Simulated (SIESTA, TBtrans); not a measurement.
# 1 layer of Pb in Ca(111), on the host's in-plane sites: electron transport, first of a series, part 3 of 3

How does the conductance change along a series of junctions, the first being 1 layer of Pb in Ca(111), on the host's in-plane sites? The current runs along the third cell vector; the first and last atoms are layers of the leads.

SIESTA 5.4.2 and TBtrans 5.4.2; LDA, numerical atomic orbitals (SZP), PseudoDojo norm-conserving files converted to PSML; Green functions with half-infinite leads (the session's first sound run).

So far, conductance (G₀): step 4 (T(E) at 0 V, 15 atoms, case layers 1) 0.666; step 8 (3 layers of Pb in Ca(111), on the host's in-plane sites, case …) 0.635; step 10 (18 atoms, case layers 4) 0.722; step 12 (18 atoms, case layers 5) 0.675; step 14 (18 atoms, case layers 6) 0.704.

## (16) Self-consistent junction, 0 V, 15 atoms: split = 0.25

This step: LDA, numerical atomic orbitals (SZP), PseudoDojo norm-conserving files converted to PSML; periodic run of the junction (SIESTA 5.4.2).

System of this step: 1 layer of Pb in Ca(111), on the host's in-plane sites. The cell holds 15 atoms: 14 Ca and 1 Pb. Cell: a = 3.903 Å, b = 3.903 Å, c = 47.029 Å, α = 90.0°, β = 90.0°, γ = 60.0°. Regions: left electrode layer, 3 atoms (3 Ca); scattering region, 9 atoms (8 Ca and 1 Pb); right electrode layer, 3 atoms (3 Ca). The structure's axis is c.

Changed here: layers 1; split 0.25. The split norm shapes the second zeta. The electrode was run again at this level first.

Input file DEV.fdf:

```
SystemLabel DEV
NumberOfAtoms 15
NumberOfSpecies 2
%block ChemicalSpeciesLabel
  1 20 Ca
  2 82 Pb
%endblock ChemicalSpeciesLabel
LatticeConstant 1.0 Ang
%block LatticeVectors
  3.903229 0.000000 0.000000
  1.951615 3.380296 0.000000
  0.000000 0.000000 47.029006
%endblock LatticeVectors
AtomicCoordinatesFormat Ang
%block AtomicCoordinatesAndAtomicSpecies
  0.000000 0.000000 1.593487 1
  1.951615 1.126765 4.780460 1
  3.903229 2.253531 7.967434 1
  0.000000 0.000000 11.154407 1
  1.951615 1.126765 14.341381 1
  3.903229 2.253531 17.528354 1
  0.000000 0.000000 20.327530 2
  1.951615 1.126765 23.126705 1
  3.903229 2.253531 26.313678 1
  0.000000 0.000000 29.500652 1
  1.951615 1.126765 32.687625 1
  3.903229 2.253531 35.874599 1
  0.000000 0.000000 39.061572 1
  1.951615 1.126765 42.248546 1
  3.903229 2.253531 45.435519 1
%endblock AtomicCoordinatesAndAtomicSpecies
XC.Functional LDA
XC.Authors PW92
PAO.BasisSize SZP
PAO.EnergyShift 0.01 Ry
PAO.SplitNorm 0.25
Mesh.Cutoff 300 Ry
ElectronicTemperature 300 K
Spin non-polarized
MaxSCFIterations 200
SCF.MustConverge true
SCF.DM.Tolerance 0.0001
SCF.H.Tolerance 0.001 eV
SCF.Mixer.Method Pulay
SCF.Mixer.Weight 0.05
SCF.Mixer.History 10
WriteMullikenPop 1
%block kgrid.MonkhorstPack
  8 0 0 0.0
  0 8 0 0.0
  0 0 2 0.0
%endblock kgrid.MonkhorstPack
%block TS.Elecs
  Left
  Right
%endblock TS.Elecs
%block TS.Elec.Left
  HS ELEC.TSHS
  chemical-potential Left
  semi-inf-direction -A3
  electrode-position 1
  bulk true
  Eta 0.0001 eV
  Out-of-core true
  tbt.Out-of-core false
%endblock TS.Elec.Left
%block TS.Elec.Right
  HS ELEC.TSHS
  chemical-potential Right
  semi-inf-direction +A3
  electrode-position end -1
  bulk true
  Eta 0.0001 eV
  Out-of-core true
  tbt.Out-of-core false
%endblock TS.Elec.Right
%block TS.ChemPots
  Left
  Right
%endblock TS.ChemPots
%block TS.ChemPot.Left
  mu V/2
  contour.eq
    begin
      C-Left
      T-Left
    end
%endblock TS.ChemPot.Left
%block TS.Contour.C-Left
  part circle
  from -70.0 eV + V/2 to -10 kT + V/2
  points 40
  method g-legendre
%endblock TS.Contour.C-Left
%block TS.Contour.T-Left
  part tail
  from prev to inf
  points 10
  method g-fermi
%endblock TS.Contour.T-Left
%block TS.ChemPot.Right
  mu -V/2
  contour.eq
    begin
      C-Right
      T-Right
    end
%endblock TS.ChemPot.Right
%block TS.Contour.C-Right
  part circle
  from -70.0 eV - V/2 to -10 kT - V/2
  points 40
  method g-legendre
%endblock TS.Contour.C-Right
%block TS.Contour.T-Right
  part tail
  from prev to inf
  points 10
  method g-fermi
%endblock TS.Contour.T-Right
TS.Elecs.Neglect.Principal true
TS.Contours.Eq.Pole 2.5 eV
%block TS.Contours.nEq
  neq
%endblock TS.Contours.nEq
%block TS.Contour.nEq.neq
  part line
  from -|V|/2 - 5 kT to |V|/2 + 5 kT
  delta 0.02 eV
  method mid-rule
%endblock TS.Contour.nEq.neq
Diag.ParallelOverK true
SaveElectrostaticPotential true
DM.UseSaveDM true
SolutionMethod diagon
TS.HS.Save true
```

On the command line:

```console
$ OMP_NUM_THREADS=1 mpirun -n 2 siesta DEV.fdf > s0.v0.scf0.out
```

The job ended after 33 s (2 MPI ranks of Arm Neoverse V1, shared host; peak memory 0.53 GiB).

Counted from each run's Fermi level, the end layer's on-site energies lie 0.0070 eV from those of the bulk electrode, a small step on average.

## (17) T(E) at 0 V, 15 atoms: split = 0.25

This step: LDA, numerical atomic orbitals (SZP), PseudoDojo norm-conserving files converted to PSML; Hamiltonian of the periodic cell between leads' self-energies (TBtrans 5.4.2).

Input file TBT.fdf:

```
TS.Voltage 0 eV
TBT.HS DEV.TSHS
%block TBT.k
  14 0 0 0.0
  0 14 0 0.0
  0 0 1 0.0
%endblock TBT.k
%block TBT.Contour.line
  from -1.02 eV to 1.02 eV
  delta 0.04 eV
  method mid-rule
%endblock TBT.Contour.line
TBT.T.Bulk true
TBT.DOS.Gf true
TBT.T.Eig 0
TBT.Elecs.Eta 0.0001 eV
%include DEV.fdf
```

On the command line:

```console
$ OMP_NUM_THREADS=1 mpirun -n 2 tbtrans TBT.fdf > s0.v0.tbt0.out
```

It took 8.4 s on 2 MPI ranks; peak memory 0.21 GiB.

One spin. The transmission by energy, zero at the Fermi level:

```
energy (eV)  transmission
     -1.000         0.808
     -0.960         0.803
     -0.880         0.807
     -0.840         0.802
     -0.800         0.811
     -0.720         0.784
     -0.680         0.789
     -0.640         0.753
     -0.560         0.695
     -0.520         0.699
     -0.440         0.766
     -0.400         0.753
     -0.360         0.737
     -0.280         0.729
     -0.240         0.717
     -0.200         0.703
     -0.120         0.698
     -0.080         0.703
     -0.040         0.704
      0.000         0.649
      0.040         0.650
      0.080         0.640
      0.120         0.626
      0.200         0.653
      0.240         0.661
      0.280         0.659
      0.360         0.622
      0.400         0.680
      0.440         0.664
      0.520         0.737
      0.560         0.732
      0.600         0.754
      0.640         0.735
      0.680         0.704
      0.720         0.667
      0.800         0.704
      0.840         0.730
      0.880         0.759
      0.960         0.793
      1.000         0.783
```

The conductance is 0.666 G0, within 0.5 % of that of the case layers 1. Per area that is a resistance of 0.00256 Ω µm², or 1.16 fΩ m² once the contact resistance of the lead's 1.218 channels (thermal mean) is taken off.

## (18) The series together

The series side by side:

```
                case  conductance (G₀)
            layers 1            0.6655
            layers 2            0.7876
            layers 3            0.6352
            layers 4            0.7221
            layers 5            0.6750
            layers 6            0.7037
layers 1; split 0.25            0.6655
```

The runs together. Table of transmission by energy, zero at the Fermi level:

```
energy (eV)  layers 1  layers 2  layers 3  layers 5  layers 6  layers 1; split 0.25
     -1.000     0.808     0.641     0.652     0.642     0.503                 0.808
     -0.840     0.802     0.641     0.615     0.647     0.539                 0.802
     -0.800     0.811     0.598     0.593     0.596     0.534                 0.811
     -0.720     0.784     0.642     0.625     0.603     0.581                 0.784
     -0.560     0.695     0.690     0.639     0.510     0.668                 0.695
     -0.440     0.766     0.739     0.603     0.534     0.712                 0.766
     -0.280     0.729     0.753     0.661     0.596     0.663                 0.729
     -0.160     0.704     0.750     0.608     0.609     0.693                 0.704
      0.000     0.649     0.810     0.656     0.681     0.708                 0.649
      0.160     0.617     0.661     0.614     0.737     0.677                 0.617
      0.280     0.659     0.649     0.642     0.779     0.679                 0.659
      0.400     0.680     0.701     0.678     0.685     0.631                 0.680
      0.440     0.664     0.710     0.712     0.691     0.655                 0.664
      0.560     0.732     0.703     0.654     0.726     0.762                 0.732
      0.600     0.754     0.731     0.647     0.745     0.846                 0.754
      0.720     0.667     0.711     0.613     0.752     0.833                 0.667
      0.840     0.730     0.698     0.633     0.779     0.885                 0.730
      0.960     0.793     0.719     0.587     0.830     0.795                 0.793
      1.000     0.783     0.737     0.614     0.798     0.773                 0.783
```

## (19) Outcome

| Property | Result |
| --- | --- |
| conductance, layers 1 | 0.666 G₀ |
| conductance, layers 1; split 0.25, no harm here | 0.666 G₀ |

**Reading.** The conductance goes from 0.666 to 0.704 G0 as the number of layers goes from 1 to 6, not monotonically: its largest value, 0.788 G0, lies at 2 and its least, 0.635 G0, at 3. In the case layers 1 the junction passes 55 % of what the lead's channels allow. The geometry stands as built, unrelaxed; at zero bias the first case bears forces up to 0.52 eV/Å on atoms away from the electrode layers. The transverse mesh and the energy step were not refined, so the conductance is not shown to be converged. The film keeps the host's in-plane lattice and layer stacking, a strained phase that need not be stable. Spin-orbit coupling is left out. Of the session's 22 records, 6 are not shown: repeated electrode runs and relaxations, cycles of the same form as earlier ones, some side tests of settings, or summaries that rest on unsound runs.

[Logs are printed without paths, hosts, clocks, repeated set-up lines and the standing remarks that a program may print on its own settings, such as how far it seeks lower states.]

[Hosts, paths, dates, database ids (printed as entryN), source tags and the programs' standing remarks are cut or masked in the printed files.]
